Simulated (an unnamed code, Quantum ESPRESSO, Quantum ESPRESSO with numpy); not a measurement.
# PbF2 (invented, CdI2 type): band edges in two programs, part 2 of 4

Aim: do two plane-wave programs agree on the gap, masses and deformation potentials of PbF2 (invented, CdI2 type)?

Quantum ESPRESSO 7.5 and the unnamed code; DFT PBE, scalar-relativistic, plane waves, SSSP efficiency pseudopotentials (the session's first sound run).

So far, gap on the ground-state mesh (eV): step 2 (ground state, Quantum ESPRESSO) 3.04.

## Step 3: Bands over the whole zone, Quantum ESPRESSO

A mesh of 18×18×12 points at fixed density shows where the extrema lie and feeds the interpolation.

The input, nscf.in:

```
&CONTROL
  verbosity = 'high'
  calculation = 'nscf'
  prefix      = 'x'
  outdir      = './tmp'
  pseudo_dir  = './pseudo'
/
&SYSTEM
  nbnd = 23
  ibrav       = 0
  nat         = 3
  ntyp        = 2
  ecutwfc     = 60.0
  ecutrho     = 480.0
  occupations = 'fixed'
/
&ELECTRONS
  diago_full_acc = .true.
  diago_thr_init = 1.0d-9
  conv_thr         = 1.0d-12
  mixing_beta      = 0.7
  electron_maxstep = 100
/
ATOMIC_SPECIES
 Pb    207.2000  Pb.upf
 F      18.9984  F.upf
CELL_PARAMETERS angstrom
     3.982809094    0.000000000    0.000000000
    -1.991404547    3.449213853    0.000000000
     0.000000000    0.000000000    5.080068683
ATOMIC_POSITIONS crystal
 Pb     0.000000000   0.000000000   0.000000000
 F      0.333333333   0.666666667   0.197558868
 F      0.666666667   0.333333333   0.802441132
K_POINTS automatic
 18 18 12 0 0 0
```

Launch:

```sh
$ OMP_NUM_THREADS=1 mpirun -n 4 pw.x -nk 4 -in nscf.in > nscf.out
```

The program printed:

```text
[banner, memory and clock lines left out]
Program PWSCF v.7.5

     file Pb.upf: wavefunction(s)  6S renormalized

     Atomic positions and unit cell read from directory:
     ./tmp/x.save/

     Message from routine setup:
     using ibrav=0 with symmetry is DISCOURAGED, use correct ibrav instead

     G-vector sticks info

     bravais-lattice index     =            0
     lattice parameter (alat)  =       7.5264  a.u.
     unit-cell volume          =     470.9511 (a.u.)^3
     number of atoms/cell      =            3
     number of atomic types    =            2
     number of electrons       =        28.00
     number of Kohn-Sham states=           23
     kinetic-energy cutoff     =      60.0000  Ry
     charge density cutoff     =     480.0000  Ry
     Exchange-correlation=  SLA  PW   PBX  PBC
                           (   1   4   3   4   0   0   0)

     celldm(1)=   7.526418  celldm(2)=   0.000000  celldm(3)=   0.000000
     celldm(4)=   0.000000  celldm(5)=   0.000000  celldm(6)=   0.000000

     crystal axes: (cart. coord. in units of alat)
               a(1) = (   1.000000   0.000000   0.000000 )
               a(2) = (  -0.500000   0.866025   0.000000 )
               a(3) = (   0.000000   0.000000   1.275499 )

     reciprocal axes: (cart. coord. in units 2 pi/alat)
               b(1) = (  1.000000  0.577350 -0.000000 )
               b(2) = (  0.000000  1.154701  0.000000 )
               b(3) = (  0.000000 -0.000000  0.784007 )

     PseudoPot. # 1 for Pb read from file:
     ./pseudo/Pb.upf
     Pseudo is Projector augmented-wave + core cor, Zval = 14.0
     Shape of augmentation charge: PSQ
     Using radial grid of 1281 points,  6 beta functions with:
                l(1) =   0
                l(2) =   0
                l(3) =   1
                l(4) =   1
                l(5) =   2
                l(6) =   2
     Q(r) pseudized with 0 coefficients

     PseudoPot. # 2 for F  read from file:
     ./pseudo/F.upf
     Pseudo is Ultrasoft, Zval =  7.0
     Using radial grid of  799 points,  4 beta functions with:
                l(1) =   0
                l(2) =   0
                l(3) =   1
                l(4) =   1
     Q(r) pseudized with  8 coefficients,  rinner =    0.950   0.950   0.950

     atomic species   valence    mass     pseudopotential
     Pb               14.00   207.20000     Pb( 1.00)
     F                 7.00    18.99840     F ( 1.00)

     12 Sym. Ops., with inversion, found

   Cartesian axes

     site n.     atom                  positions (alat units)
         1        Pb     tau(   1) = (   0.0000000   0.0000000   0.0000000  )
         2        F      tau(   2) = (  -0.0000000   0.5773503   0.2519861  )
         3        F      tau(   3) = (   0.5000000   0.2886751   1.0235128  )

   Crystallographic axes

     site n.     atom                  positions (cryst. coord.)
         1        Pb     tau(   1) = (  0.0000000  0.0000000  0.0000000  )
         2        F      tau(   2) = (  0.3333333  0.6666667  0.1975589  )
         3        F      tau(   3) = (  0.6666667  0.3333333  0.8024411  )

     number of k points=   394
                       cart. coord. in units 2pi/alat
        k(    1) = (   0.0000000   0.0000000   0.0000000), wk =   0.0005144
        k(    2) = (   0.0000000   0.0000000   0.0653339), wk =   0.0010288
        k(    3) = (   0.0000000   0.0000000   0.1306678), wk =   0.0010288
        k(    4) = (   0.0000000   0.0000000   0.1960017), wk =   0.0010288
        k(    5) = (   0.0000000   0.0000000   0.2613356), wk =   0.0010288
        k(    6) = (   0.0000000   0.0000000   0.3266696), wk =   0.0010288
        [...]

                       cryst. coord.
        k(    1) = (   0.0000000   0.0000000   0.0000000), wk =   0.0005144
        k(    2) = (   0.0000000   0.0000000   0.0833333), wk =   0.0010288
        k(    3) = (   0.0000000   0.0000000   0.1666667), wk =   0.0010288
        k(    4) = (   0.0000000   0.0000000   0.2500000), wk =   0.0010288
        k(    5) = (   0.0000000   0.0000000   0.3333333), wk =   0.0010288
        k(    6) = (   0.0000000   0.0000000   0.4166667), wk =   0.0010288
        [...]

     Dense  grid:    83677 G-vectors     FFT dimensions: (  54,  54,  72)

     Smooth grid:    29477 G-vectors     FFT dimensions: (  40,  40,  48)

     The potential is recalculated from file :
     ./tmp/x.save/charge-density

     Starting wfcs are   17 randomized atomic wfcs +    6 random wfcs
     Checking if some PAW data can be deallocated...
       PAW data deallocated on    2 nodes for type:  1

     Band Structure Calculation
     Davidson diagonalization with overlap

     Computing kpt #:     1  of    99 on this pool

     Computing kpt #:     2  of    99 on this pool

     Computing kpt #:     3  of    99 on this pool

     Computing kpt #:     4  of    99 on this pool

     Computing kpt #:     5  of    99 on this pool

     Computing kpt #:     6  of    99 on this pool

     Computing kpt #:     7  of    99 on this pool

     Computing kpt #:     8  of    99 on this pool

     Computing kpt #:     9  of    99 on this pool

     Computing kpt #:    10  of    99 on this pool

     Computing kpt #:    11  of    99 on this pool

     Computing kpt #:    12  of    99 on this pool

     Computing kpt #:    13  of    99 on this pool

     Computing kpt #:    14  of    99 on this pool

     Computing kpt #:    15  of    99 on this pool

     Computing kpt #:    16  of    99 on this pool

[...]
c_bands:  1 eigenvalues not converged

[...]
Computing kpt #:    92  of    99 on this pool

     Computing kpt #:    93  of    99 on this pool

     Computing kpt #:    94  of    99 on this pool

     Computing kpt #:    95  of    99 on this pool

     Computing kpt #:    96  of    99 on this pool

     Computing kpt #:    97  of    99 on this pool

     Computing kpt #:    98  of    99 on this pool

     Computing kpt #:    99  of    99 on this pool

     ethr =  1.00E-09,  avg # of iterations = 63.0

     End of band structure calculation

          k = 0.0000 0.0000 0.0000 (  3659 PWs)   bands (ev):

   -18.6344 -18.2890 -12.6729 -12.6214 -12.6214 -12.5850 -12.5850  -3.4344
    -0.0655  -0.0655   0.0687   0.0687   0.5967   0.6288   6.3682   9.7135
     9.7135   9.9844  15.4275  16.6407  17.1353  17.1353  19.8215

          k = 0.0000 0.0000 0.0653 (  3665 PWs)   bands (ev):

   -18.6334 -18.2901 -12.6725 -12.6214 -12.6214 -12.5850 -12.5850  -3.4342
    -0.0670  -0.0670   0.0708   0.0708   0.5108   0.7205   6.2676   9.7159
     9.7159  10.1679  15.4570  16.6354  17.0762  17.0762  19.8333

          k = 0.0000 0.0000 0.1307 (  3702 PWs)   bands (ev):

   -18.6304 -18.2931 -12.6714 -12.6216 -12.6216 -12.5850 -12.5850  -3.4337
    -0.0709  -0.0709   0.0764   0.0764   0.4212   0.8262   6.0236   9.7227
     9.7227  10.6596  15.5410  16.6038  16.9257  16.9257  19.8603

          k = 0.0000 0.0000 0.1960 (  3708 PWs)   bands (ev):

   -18.6263 -18.2973 -12.6698 -12.6217 -12.6217 -12.5850 -12.5850  -3.4330
    -0.0758  -0.0758   0.0836   0.0836   0.3461   0.9247   5.7398   9.7320
     9.7320  11.3513  15.6574  16.5083  16.7405  16.7405  19.3585

     [... levels at further points cut ...]
          k =-0.2778 0.5453-0.3267 (  3689 PWs)   bands (ev):

   -18.4441 -18.4369 -12.6493 -12.6145 -12.6135 -12.4538 -12.4228  -4.1447
    -0.9677  -0.9136  -0.2729   0.5788   0.5979   2.2039   7.1808   8.1735
     8.8090  12.0381  12.7445  15.7813  17.4413  18.3316  18.9028

     highest occupied, lowest unoccupied level (ev):     2.2260    5.2697

     XML data file, pseudopotentials, collected wavefunctions
```

Numbers from this step:

```yaml
gap_on_the_band_mesh: 3.044 eV
```

## Step 4: Effective masses, Quantum ESPRESSO

Central differences along 13 directions give the curvature at each extremum. Two step lengths are used, which the caption names.

bands.in, as its differences from nscf.in of step 3:

```diff
@@ -2,3 +2,3 @@
   verbosity = 'high'
-  calculation = 'nscf'
+  calculation = 'bands'
   prefix      = 'x'
@@ -34,3 +34,12 @@
  F      0.666666667   0.333333333   0.802441132
-K_POINTS automatic
- 18 18 12 0 0 0
+K_POINTS crystal
+ 106
+   0.000000000  0.000000000 -0.500000000 1
+   0.025355350 -0.012677675 -0.500000000 1
+   0.000000000  0.021958377 -0.500000000 1
+   0.000000000  0.000000000 -0.467659278 1
+   0.017928940  0.006562448 -0.500000000 1
+   0.017928940 -0.024491388 -0.500000000 1
+   0.017928940 -0.008964470 -0.477131656 1
+   0.017928940 -0.008964470 -0.522868344 1
+      [... 98 more points cut here ...]
```

Launch:

```sh
$ OMP_NUM_THREADS=1 mpirun -n 4 pw.x -nk 4 -in bands.in > bands.out
```

The program printed:

```text
[banner, memory and clock lines left out]
Program PWSCF v.7.5

     file Pb.upf: wavefunction(s)  6S renormalized

     Atomic positions and unit cell read from directory:
     ./tmp/x.save/

     Message from routine setup:
     using ibrav=0 with symmetry is DISCOURAGED, use correct ibrav instead

     G-vector sticks info

     bravais-lattice index     =            0
     lattice parameter (alat)  =       7.5264  a.u.
     unit-cell volume          =     470.9511 (a.u.)^3
     number of atoms/cell      =            3
     number of atomic types    =            2
     number of electrons       =        28.00
     number of Kohn-Sham states=           23
     kinetic-energy cutoff     =      60.0000  Ry
     charge density cutoff     =     480.0000  Ry
     Exchange-correlation=  SLA  PW   PBX  PBC
                           (   1   4   3   4   0   0   0)

     celldm(1)=   7.526418  celldm(2)=   0.000000  celldm(3)=   0.000000
     celldm(4)=   0.000000  celldm(5)=   0.000000  celldm(6)=   0.000000

     crystal axes: (cart. coord. in units of alat)
               a(1) = (   1.000000   0.000000   0.000000 )
               a(2) = (  -0.500000   0.866025   0.000000 )
               a(3) = (   0.000000   0.000000   1.275499 )

     reciprocal axes: (cart. coord. in units 2 pi/alat)
               b(1) = (  1.000000  0.577350 -0.000000 )
               b(2) = (  0.000000  1.154701  0.000000 )
               b(3) = (  0.000000 -0.000000  0.784007 )

     PseudoPot. # 1 for Pb read from file:
     ./pseudo/Pb.upf
     Pseudo is Projector augmented-wave + core cor, Zval = 14.0
     Shape of augmentation charge: PSQ
     Using radial grid of 1281 points,  6 beta functions with:
                l(1) =   0
                l(2) =   0
                l(3) =   1
                l(4) =   1
                l(5) =   2
                l(6) =   2
     Q(r) pseudized with 0 coefficients

     PseudoPot. # 2 for F  read from file:
     ./pseudo/F.upf
     Pseudo is Ultrasoft, Zval =  7.0
     Using radial grid of  799 points,  4 beta functions with:
                l(1) =   0
                l(2) =   0
                l(3) =   1
                l(4) =   1
     Q(r) pseudized with  8 coefficients,  rinner =    0.950   0.950   0.950

     atomic species   valence    mass     pseudopotential
     Pb               14.00   207.20000     Pb( 1.00)
     F                 7.00    18.99840     F ( 1.00)

     12 Sym. Ops., with inversion, found

   Cartesian axes

     site n.     atom                  positions (alat units)
         1        Pb     tau(   1) = (   0.0000000   0.0000000   0.0000000  )
         2        F      tau(   2) = (  -0.0000000   0.5773503   0.2519861  )
         3        F      tau(   3) = (   0.5000000   0.2886751   1.0235128  )

   Crystallographic axes

     site n.     atom                  positions (cryst. coord.)
         1        Pb     tau(   1) = (  0.0000000  0.0000000  0.0000000  )
         2        F      tau(   2) = (  0.3333333  0.6666667  0.1975589  )
         3        F      tau(   3) = (  0.6666667  0.3333333  0.8024411  )

     number of k points=   106
                       cart. coord. in units 2pi/alat
        k(    1) = (   0.0000000   0.0000000  -0.3920035), wk =   0.0188679
        k(    2) = (   0.0253554  -0.0000000  -0.3920035), wk =   0.0188679
        k(    3) = (   0.0000000   0.0253553  -0.3920035), wk =   0.0188679
        k(    4) = (   0.0000000   0.0000000  -0.3666481), wk =   0.0188679
        k(    5) = (   0.0179289   0.0179289  -0.3920035), wk =   0.0188679
        k(    6) = (   0.0179289  -0.0179289  -0.3920035), wk =   0.0188679
        [...]

                       cryst. coord.
        k(    1) = (   0.0000000   0.0000000  -0.5000000), wk =   0.0188679
        k(    2) = (   0.0253554  -0.0126777  -0.5000000), wk =   0.0188679
        k(    3) = (   0.0000000   0.0219584  -0.5000000), wk =   0.0188679
        k(    4) = (   0.0000000   0.0000000  -0.4676593), wk =   0.0188679
        k(    5) = (   0.0179289   0.0065624  -0.5000000), wk =   0.0188679
        k(    6) = (   0.0179289  -0.0244914  -0.5000000), wk =   0.0188679
        [...]

     Dense  grid:    83677 G-vectors     FFT dimensions: (  54,  54,  72)

     Smooth grid:    29477 G-vectors     FFT dimensions: (  40,  40,  48)

     The potential is recalculated from file :
     ./tmp/x.save/charge-density

     Starting wfcs are   17 randomized atomic wfcs +    6 random wfcs
     Checking if some PAW data can be deallocated...
       PAW data deallocated on    2 nodes for type:  1

     Band Structure Calculation
     Davidson diagonalization with overlap

     Computing kpt #:     1  of    27 on this pool

     Computing kpt #:     2  of    27 on this pool

     Computing kpt #:     3  of    27 on this pool

     Computing kpt #:     4  of    27 on this pool

     Computing kpt #:     5  of    27 on this pool

     Computing kpt #:     6  of    27 on this pool

     Computing kpt #:     7  of    27 on this pool

     Computing kpt #:     8  of    27 on this pool

     Computing kpt #:     9  of    27 on this pool

     Computing kpt #:    10  of    27 on this pool

     Computing kpt #:    11  of    27 on this pool

     Computing kpt #:    12  of    27 on this pool

     Computing kpt #:    13  of    27 on this pool

     Computing kpt #:    14  of    27 on this pool

     Computing kpt #:    15  of    27 on this pool

     Computing kpt #:    16  of    27 on this pool

[...]
Computing kpt #:    20  of    27 on this pool

     Computing kpt #:    21  of    27 on this pool

     Computing kpt #:    22  of    27 on this pool

     Computing kpt #:    23  of    27 on this pool

     Computing kpt #:    24  of    27 on this pool

     Computing kpt #:    25  of    27 on this pool

     Computing kpt #:    26  of    27 on this pool

     Computing kpt #:    27  of    27 on this pool

     ethr =  1.00E-09,  avg # of iterations = 50.4

     End of band structure calculation

          k = 0.0000 0.0000-0.3920 (  3744 PWs)   bands (ev):

   -18.6176 -18.3061 -12.6667 -12.6221 -12.6221 -12.5849 -12.5849  -3.4315
    -0.0843  -0.0843   0.0968   0.0968   0.2421   1.0807   5.2697   9.7512
     9.7512  13.3516  15.1200  16.4168  16.4195  16.4195  17.4555

          k = 0.0254-0.0000-0.3920 (  3744 PWs)   bands (ev):

   -18.6170 -18.3066 -12.6666 -12.6221 -12.6214 -12.5847 -12.5846  -3.4355
    -0.0924  -0.0889   0.0907   0.1024   0.2517   1.0842   5.2765   9.7308
     9.7536  13.3523  15.1484  16.1007  16.4189  16.7439  17.4571

          k = 0.0000 0.0254-0.3920 (  3744 PWs)   bands (ev):

   -18.6170 -18.3066 -12.6666 -12.6221 -12.6214 -12.5847 -12.5846  -3.4355
    -0.0921  -0.0892   0.0908   0.1023   0.2517   1.0842   5.2765   9.7308
     9.7536  13.3523  15.1484  16.1008  16.4189  16.7439  17.4571

          k = 0.0000 0.0000-0.3666 (  3744 PWs)   bands (ev):

   -18.6178 -18.3059 -12.6667 -12.6221 -12.6221 -12.5849 -12.5849  -3.4315
    -0.0842  -0.0842   0.0965   0.0965   0.2439   1.0778   5.2785   9.7508
     9.7508  13.2766  15.1783  16.4040  16.4256  16.4256  17.4935

     [... levels at further points cut ...]
          k = 0.3626 0.5481-0.4213 (  3694 PWs)   bands (ev):

   -18.4418 -18.4387 -12.6484 -12.6141 -12.6137 -12.4480 -12.4271  -4.1446
    -0.9557  -0.9386  -0.3016   0.5954   0.6019   2.2171   7.1758   8.2754
     8.6932  12.0718  12.5455  16.2999  17.6820  18.3121  18.5381

     XML data file, pseudopotentials, collected wavefunctions
```

This step gave:

```yaml
gap: 3.044 eV
least_direct_gap_at_the_extrema: 4.189 eV
```

Principal masses from central differences at 0.008 and 0.03 1/Å; none where several bands meet, where no mass tensor could be fitted or where the gap at the point is too small for a parabola; 0.04 and 0.08 1/Å away from Γ, extrapolated to zero step, since the plane-wave count jumps with k. Band extrema:

| band | point | k1 | k2 | k3 | valleys in the zone | degeneracy | E - E_VBM (eV) | direct gap there (eV) | m1 (m_e) | m2 (m_e) | m3 (m_e) | DOS mass of one valley (m_e) | conductivity mass (m_e) | non-parabolicity (1/eV) |
| --- | --- | --- | --- | --- | --- | --- | --- | --- | --- | --- | --- | --- | --- | --- |
| conduction | A | 0 | 0 | 0.5 | 1 | 1 | 3.044 | 4.189 | 0.693 | 0.902 | 0.902 | 0.826 | 0.819 | - |
| valence | H | 0.3333 | 0.3333 | 0.5 | 2 | 1 | 0 | 4.964 | 1.81 | 1.81 | 25.7 | 4.38 | 2.62 | - |

Cartesian directions of the cell. Directional masses, by row:

| band | point | branch from the edge | offset from the edge (eV) | m along 100 (m_e) | m along 010 (m_e) | m along 001 (m_e) | m along 110 (m_e) | m along 101 (m_e) | m along 011 (m_e) | m along 111 (m_e) |
| --- | --- | --- | --- | --- | --- | --- | --- | --- | --- | --- |
| conduction | A | 1 | 0 | 0.902 | 0.902 | 0.693 | 0.902 | 0.783 | 0.783 | 0.819 |
| valence | H | 1 | 0 | 1.81 | 1.81 | 25.7 | 1.81 | 3.38 | 3.38 | 2.62 |

The refined gap is 3.044 eV, within a few meV of the value on the ground-state mesh. Spin–orbit coupling is left out, and with these heavy atoms it can move the edges and change the masses.

## Step 5: Transport from the interpolated bands, Quantum ESPRESSO

Boltzmann transport with one relaxation time: doping only moves the chemical potential, and τ drops out of the Seebeck and Hall coefficients.

This step: DFT PBE, scalar-relativistic, plane waves, SSSP efficiency pseudopotentials (Quantum ESPRESSO with numpy post-processing).

Numbers from this step:

* hole density-of-states mass at 300 K: 8.47 m_e, all valleys
* electron density-of-states mass at 300 K: 0.836 m_e, all valleys; rough where light
* gap used: 3.044 eV

Mean of the diagonal. The Seebeck coefficient by n-type doping:

| n-type doping (cm^-3) | 300 K (μV/K) | 600 K (μV/K) | 900 K (μV/K) |
| --- | --- | --- | --- |
| 1.0e17 | -668 | -758 | -812 |
| 1.0e18 | -470 | -560 | -614 |
| 3.0e18 | -376 | -466 | -519 |
| 1.0e19 | -275 | -363 | -416 |
| 3.0e19 | -188 | -271 | -323 |
| 1.0e20 | -107 | -177 | -224 |
| 3.0e20 | -55.9 | -105 | -144 |
| 1.0e21 | -26.1 | -51.8 | -76 |

Mean of the diagonal. The Seebeck coefficient by p-type doping:

| p-type doping (cm^-3) | 300 K (μV/K) | 600 K (μV/K) | 900 K (μV/K) |
| --- | --- | --- | --- |
| 1.0e17 | 921 | 1014 | 1056 |
| 1.0e18 | 723 | 816 | 858 |
| 3.0e18 | 628 | 721 | 763 |
| 1.0e19 | 525 | 618 | 659 |
| 3.0e19 | 430 | 523 | 565 |
| 1.0e20 | 327 | 420 | 461 |
| 3.0e20 | 234 | 328 | 367 |
| 1.0e21 | 139 | 231 | 265 |

Settings: bands on 18×18×12 points, 2235 star functions (5 a point), sums on 96×96×63; no shift of the gap.

[end of part 2 of 4]

[Launcher and loader lines and one remark on files are left out of these logs.]

[Logs are printed without paths, hosts, clocks, repeated set-up lines and the standing remarks that a program may print on its own settings, such as how far it seeks lower states.]

[Hosts, paths, dates, database ids (printed as entryN), source tags and the programs' standing remarks are cut or masked in the printed files.]
